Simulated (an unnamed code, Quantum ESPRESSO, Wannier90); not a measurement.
# straight Li chain, spacing 2.74 Å: Wannier functions and conductance, part 5 of 6

How many channels does the wire offer, and does a small Wannier basis get them right? The wire: straight Li chain, spacing 2.74 Å.

Quantum ESPRESSO 7.5 and Wannier90 3.1.0; plane-wave DFT, PBE, PseudoDojo norm-conserving pseudopotentials; cross-check by the unnamed code with PAW datasets.

So far. Step 6 (Wannier functions and transport, with num_wann = 1): The frozen window can't hold more states than there are functions: narrow it or add projections. Step 9 (Wannier functions and transport): Bands and channels are those of the Wannier model: bands that were not projected, and all outside the frozen window, are missing or only approximate.

## 12. Wannier functions and transport, with dis_froz_max − E_F = 0.0

Level of this step: maximally localised Wannier functions and ballistic conductance; plane-wave DFT, PBE, PseudoDojo norm-conserving pseudopotentials (Wannier90).

How much does a setting matter? One run is repeated with a change.

File wan_w.win:

```
num_wann = 4
num_bands = 25
num_iter = 200
num_print_cycles = 20
conv_tol = 1e-8
conv_window = 5
guiding_centres = true
dis_num_iter = 1500
dis_conv_tol = 1e-8
dis_win_min = -13.8007
dis_win_max = 17.1993
dis_froz_max = -2.8007
search_shells = 120
fermi_energy = -2.8007

transport = true
transport_mode = bulk
one_dim_axis = z
dist_cutoff = 19.1
dist_cutoff_mode = one_dim
tran_win_min = -4.0
tran_win_max = 2.0
tran_energy_step = 0.02

bands_plot = true
bands_num_points = 96
begin kpoint_path
G 0.0 0.0 0.0 Z 0.0 0.0 0.5
end kpoint_path

begin projections
Li:s;p
end projections

begin unit_cell_cart
ang
  8.0000000000 0.0000000000 0.0000000000
  0.0000000000 8.0000000000 0.0000000000
  0.0000000000 0.0000000000 2.7435000000
end unit_cell_cart

begin atoms_frac
  Li 0.0000000000 0.0000000000 0.0000000000
end atoms_frac

mp_grid = 1 1 14
begin kpoints
  0.0 0.0 0.0000000000
  0.0 0.0 0.0714285714
  0.0 0.0 0.1428571429
  0.0 0.0 0.2142857143
  0.0 0.0 0.2857142857
  0.0 0.0 0.3571428571
  0.0 0.0 0.4285714286
  0.0 0.0 0.5000000000
  0.0 0.0 0.5714285714
  0.0 0.0 0.6428571429
  0.0 0.0 0.7142857143
  0.0 0.0 0.7857142857
  0.0 0.0 0.8571428571
  0.0 0.0 0.9285714286
end kpoints
```

On the command line:

```sh
$ OMP_NUM_THREADS=1 wannier90.x wan_w > wan_w.run.log
```

The program printed:

```text
[banner, memory and clock lines left out]
+---------------------------------------------------+
             |                                                   |
             |                   WANNIER90                       |
             |                                                   |
             +---------------------------------------------------+
             |                                                   |
             |        Welcome to the Maximally-Localized         |
             |        Generalized Wannier Functions code         |
             |                             |
             |                                                   |
             |                                                   |
             |  Wannier90 Developer Group:                       |
             |    Giovanni Pizzi    (EPFL)                       |
             |    Valerio Vitale    (Cambridge)                  |
             |    David Vanderbilt  (Rutgers University)         |
             |    Nicola Marzari    (EPFL)                       |
             |    Ivo Souza         (Universidad del Pais Vasco) |
             |    Arash A. Mostofi  (Imperial College London)    |
             |    Jonathan R. Yates (University of Oxford)       |
             |                                                   |
             |  For the full list of Wannier90 3.x authors,      |
             |  please check the code documentation and the      |
             |  README on the GitHub page of the code            |
             |                                                   |
             |                                                   |
             |                                                   |
             |  [ref] "Wannier90 as a community code:            |
             |        new features and applications",            |
             |        165902 (2020).                             |
             |            |
             |                                                   |
             |  in any publications arising from the use of      |
             |                                                   |
             |  [ref] "Maximally Localized Generalised Wannier   |
             |         Functions for Composite Energy Bands"     |
             |         N. Marzari and D. Vanderbilt              |
             |         Phys. Rev. B 56 12847 (1997)              |
             |                                                   |
             |  [ref] "Maximally Localized Wannier Functions     |
             |         for Entangled Energy Bands"               |
             |         I. Souza, N. Marzari and D. Vanderbilt    |
             |         Phys. Rev. B 65 035109 (2001)             |
             |                                                   |
             |                                                   |
             | Copyright (c) 1996-2020                           |
             |        The Wannier90 Developer Group and          |
             |        individual contributors                    |
             |                                                   |
             |      Release: 3.1.0        5th March    2020      |
             |                                                   |
             | This program is free software; you can            |
             | redistribute it and/or modify it under the terms  |
             | of the GNU General Public License as published by |
             | the Free Software Foundation; either version 2 of |
             | the License, or (at your option) any later version|
             |                                                   |
             | This program is distributed in the hope that it   |
             | will be useful, but WITHOUT ANY WARRANTY; without |
             | even the implied warranty of MERCHANTABILITY or   |
             | FITNESS FOR A PARTICULAR PURPOSE. See the GNU     |
             | General Public License for more details.          |
             |                                                   |
             | You should have received a copy of the GNU General|
             | Public License along with this program; if not,   |
             | write to the Free Software Foundation, Inc.,      |
             | 675 Mass Ave, Cambridge, MA 02139, USA.           |
             |                                                   |
             +---------------------------------------------------+
             +---------------------------------------------------+

 ******************************************************************************
 * -> Using CODATA 2006 constant values                                       *
 *    (                      *
 * -> Using Bohr value from CODATA                                            *
 ******************************************************************************

 Running in serial (with parallel executable)

                                    ------
                                    SYSTEM
                                    ------

                              Lattice Vectors (Ang)
                    a_1     8.000000   0.000000   0.000000
                    a_2     0.000000   8.000000   0.000000
                    a_3     0.000000   0.000000   2.743500

                   Unit Cell Volume:     175.58400  (Ang^3)

                        Reciprocal-Space Vectors (Ang^-1)
                    b_1     0.785398   0.000000   0.000000
                    b_2     0.000000   0.785398   0.000000
                    b_3     0.000000   0.000000   2.290208

 *----------------------------------------------------------------------------*
 |   Site       Fractional Coordinate          Cartesian Coordinate (Ang)     |
 +----------------------------------------------------------------------------+
 | Li   1   0.00000   0.00000   0.00000   |    0.00000   0.00000   0.00000    |
 *----------------------------------------------------------------------------*
                                ------------
                                K-POINT GRID
                                ------------

             Grid size =  1 x  1 x 14      Total points =   14

 *---------------------------------- MAIN ------------------------------------*
 |  Number of Wannier Functions               :                 4             |
 |  Number of Objective Wannier Functions     :                 4             |
 |  Number of input Bloch states              :                25             |
 |  Output verbosity (1=low, 5=high)          :                 1             |
[...]
1       9.14994396       7.66381201       1.939E-01      0.00    <-- DIS
       2       8.12481429       7.19193698       1.297E-01      0.00    <-- DIS
       3       7.62481583       6.97831095       9.264E-02      0.00    <-- DIS
       4       7.27025479       6.82555359       6.515E-02      0.00    <-- DIS
       5       7.02214646       6.70764120       4.689E-02      0.01    <-- DIS
       6       6.84394217       6.61323094       3.489E-02      0.01    <-- DIS
       7       6.71132007       6.53574086       2.686E-02      0.01    <-- DIS
       8       6.60905441       6.47095931       2.134E-02      0.01    <-- DIS
       9       6.52767125       6.41602718       1.740E-02      0.01    <-- DIS
      10       6.46118699       6.36891472       1.449E-02      0.01    <-- DIS
      11       6.40572239       6.32812903       1.226E-02      0.01    <-- DIS
      12       6.35867939       6.29254057       1.051E-02      0.02    <-- DIS
      13       6.31825575       6.26127505       9.100E-03      0.02    <-- DIS
      14       6.28315692       6.23364310       7.943E-03      0.02    <-- DIS
      15       6.25242267       6.20909277       6.978E-03      0.02    <-- DIS
      16       6.22532029       6.18717640       6.165E-03      0.02    <-- DIS
[...]
[... 434 further iterations ...]
[...]
464       5.92753221       5.92753228      -1.116E-08      0.64    <-- DIS
     465       5.92753221       5.92753227      -1.090E-08      0.64    <-- DIS
     466       5.92753220       5.92753227      -1.064E-08      0.64    <-- DIS
     467       5.92753220       5.92753226      -1.039E-08      0.64    <-- DIS
     468       5.92753220       5.92753226      -1.015E-08      0.64    <-- DIS
     469       5.92753219       5.92753225      -9.906E-09      0.64    <-- DIS
     470       5.92753219       5.92753225      -9.672E-09      0.64    <-- DIS
     471       5.92753219       5.92753224      -9.443E-09      0.64    <-- DIS

             <<<      Delta < 1.000E-08  over  3 iterations     >>>
             <<< Disentanglement convergence criteria satisfied >>>

        Final Omega_I     5.92753224 (Ang^2)

 +----------------------------------------------------------------------------+

 Writing checkpoint file wan_w.chk... done

 *------------------------------- WANNIERISE ---------------------------------*
 +--------------------------------------------------------------------+<-- CONV
 | Iter  Delta Spread     RMS Gradient      Spread (Ang^2)      Time  |<-- CONV
 +--------------------------------------------------------------------+<-- CONV

 Initial State
  WF centre and spread    1  (  0.000000,  0.000000, -0.000000 )     2.46477037
  WF centre and spread    2  (  0.000000,  0.000001,  0.000001 )     2.60014782
  WF centre and spread    3  ( -0.000003, -0.000001, -0.000002 )     1.92220554
  WF centre and spread    4  (  0.000007, -0.000001, -0.000006 )     1.91956737
  Sum of centres and spreads (  0.000005, -0.000001, -0.000007 )     8.90669109

      0     0.891E+01     0.0000000000        8.9066910921       0.65  <-- CONV
        O_D=      0.0000000 O_OD=      2.9791588 O_TOT=      8.9066911 <-- SPRD
 Cycle:      1
  WF centre and spread    1  (  0.000000,  0.000000, -0.000000 )     2.46095916
  WF centre and spread    2  (  0.000000,  0.000001,  0.000001 )     2.60091060
  WF centre and spread    3  ( -0.000003, -0.000001, -0.000002 )     1.92220654
  WF centre and spread    4  (  0.000007, -0.000001, -0.000006 )     1.91956657
  Sum of centres and spreads (  0.000005, -0.000001, -0.000007 )     8.90364287

      1    -0.305E-02     0.1323966252        8.9036428715       0.65  <-- CONV
        O_D=      0.0000000 O_OD=      2.9761106 O_TOT=      8.9036429 <-- SPRD
 Delta: O_D=  0.1864980E-08 O_OD= -0.3048223E-02 O_TOT= -0.3048221E-02 <-- DLTA

             <<<     Delta < 1.000E-08  over  5 iterations     >>>
             <<< Wannierisation convergence criteria satisfied >>>

 Final State
  WF centre and spread    1  (  0.000003,  0.000001, -0.000001 )     2.45409742
  WF centre and spread    2  (  0.000000,  0.000001,  0.000003 )     2.60309632
  WF centre and spread    3  ( -0.000006, -0.000001, -0.000002 )     1.92220740
  WF centre and spread    4  (  0.000007, -0.000001, -0.000006 )     1.91956547
  Sum of centres and spreads (  0.000005, -0.000001, -0.000007 )     8.89896661

         Spreads (Ang^2)       Omega I      =     5.927532244
        ================       Omega D      =     0.000000000
                               Omega OD     =     2.971434368
    Final Spread (Ang^2)       Omega Total  =     8.898966612

 Writing checkpoint file wan_w.chk... done

 *---------------------------------------------------------------------------*
 |                               PLOTTING                                    |
 *---------------------------------------------------------------------------*

 Translated centres
    translation centre in fractional coordinate:  0.000000  0.000000  0.000000
  WF centre     1  (  0.000003,  0.000001, -0.000001 )
  WF centre     2  (  0.000000,  0.000001,  0.000003 )
  WF centre     3  ( -0.000006, -0.000001, -0.000002 )
  WF centre     4  (  0.000007, -0.000001, -0.000006 )

 Calculating interpolated band-structure

 *---------------------------------------------------------------------------*
 |                              TRANSPORT                                    |
 *---------------------------------------------------------------------------*

 Calculation of Quantum Conductance and DoS: bulk mode

 Maximum imaginary part of the real-space Hamiltonian:     0.008517

     Maximum real part of the real-space Hamiltonian at each lattice point
            Lattice point R           Max |H_ij(R)|
                  -8                     0.000000
                  -7                     0.000000
                  -6                     0.006716
                  -5                     0.018338
                  -4                     0.039403
                  -3                     0.102098
                  -2                     0.396628
                  -1                     2.892794
                   0                     3.860919
                   1                     2.892794
                   2                     0.396628
                   3                     0.102098
                   4                     0.039403
                   5                     0.018338
                   6                     0.006716
                   7                     0.000000
                   8                     0.000000

 Number of unit cells inside the principal layer:     6
 Number of Wannier Functions inside the principal layer:    24

 Calculating quantum conductance and density of states... done

 All done: wannier90 exiting
[key lines of the parts left out:]
|  Fermi energy (eV)                         :            -2.801             |
```

The total spread is 8.90 against 9.88 Å². Between −2 and 1.5 eV the channel count differs from the first run's at 0 % of the energies, and at the Fermi level it is 1 against 1.

[end of part 5 of 6]

[Logs are printed without paths, hosts, clocks, repeated set-up lines and the standing remarks that a program may print on its own settings, such as how far it seeks lower states.]

[Hosts, paths, dates, database ids (printed as entryN), source tags and the programs' standing remarks are cut or masked in the printed files.]

[Maps of the electrostatic potential energy from the unnamed code leave out the sawtooth potential of an applied field or a dipole correction, so their vacuum need not be flat; planar profiles and work functions include it.]
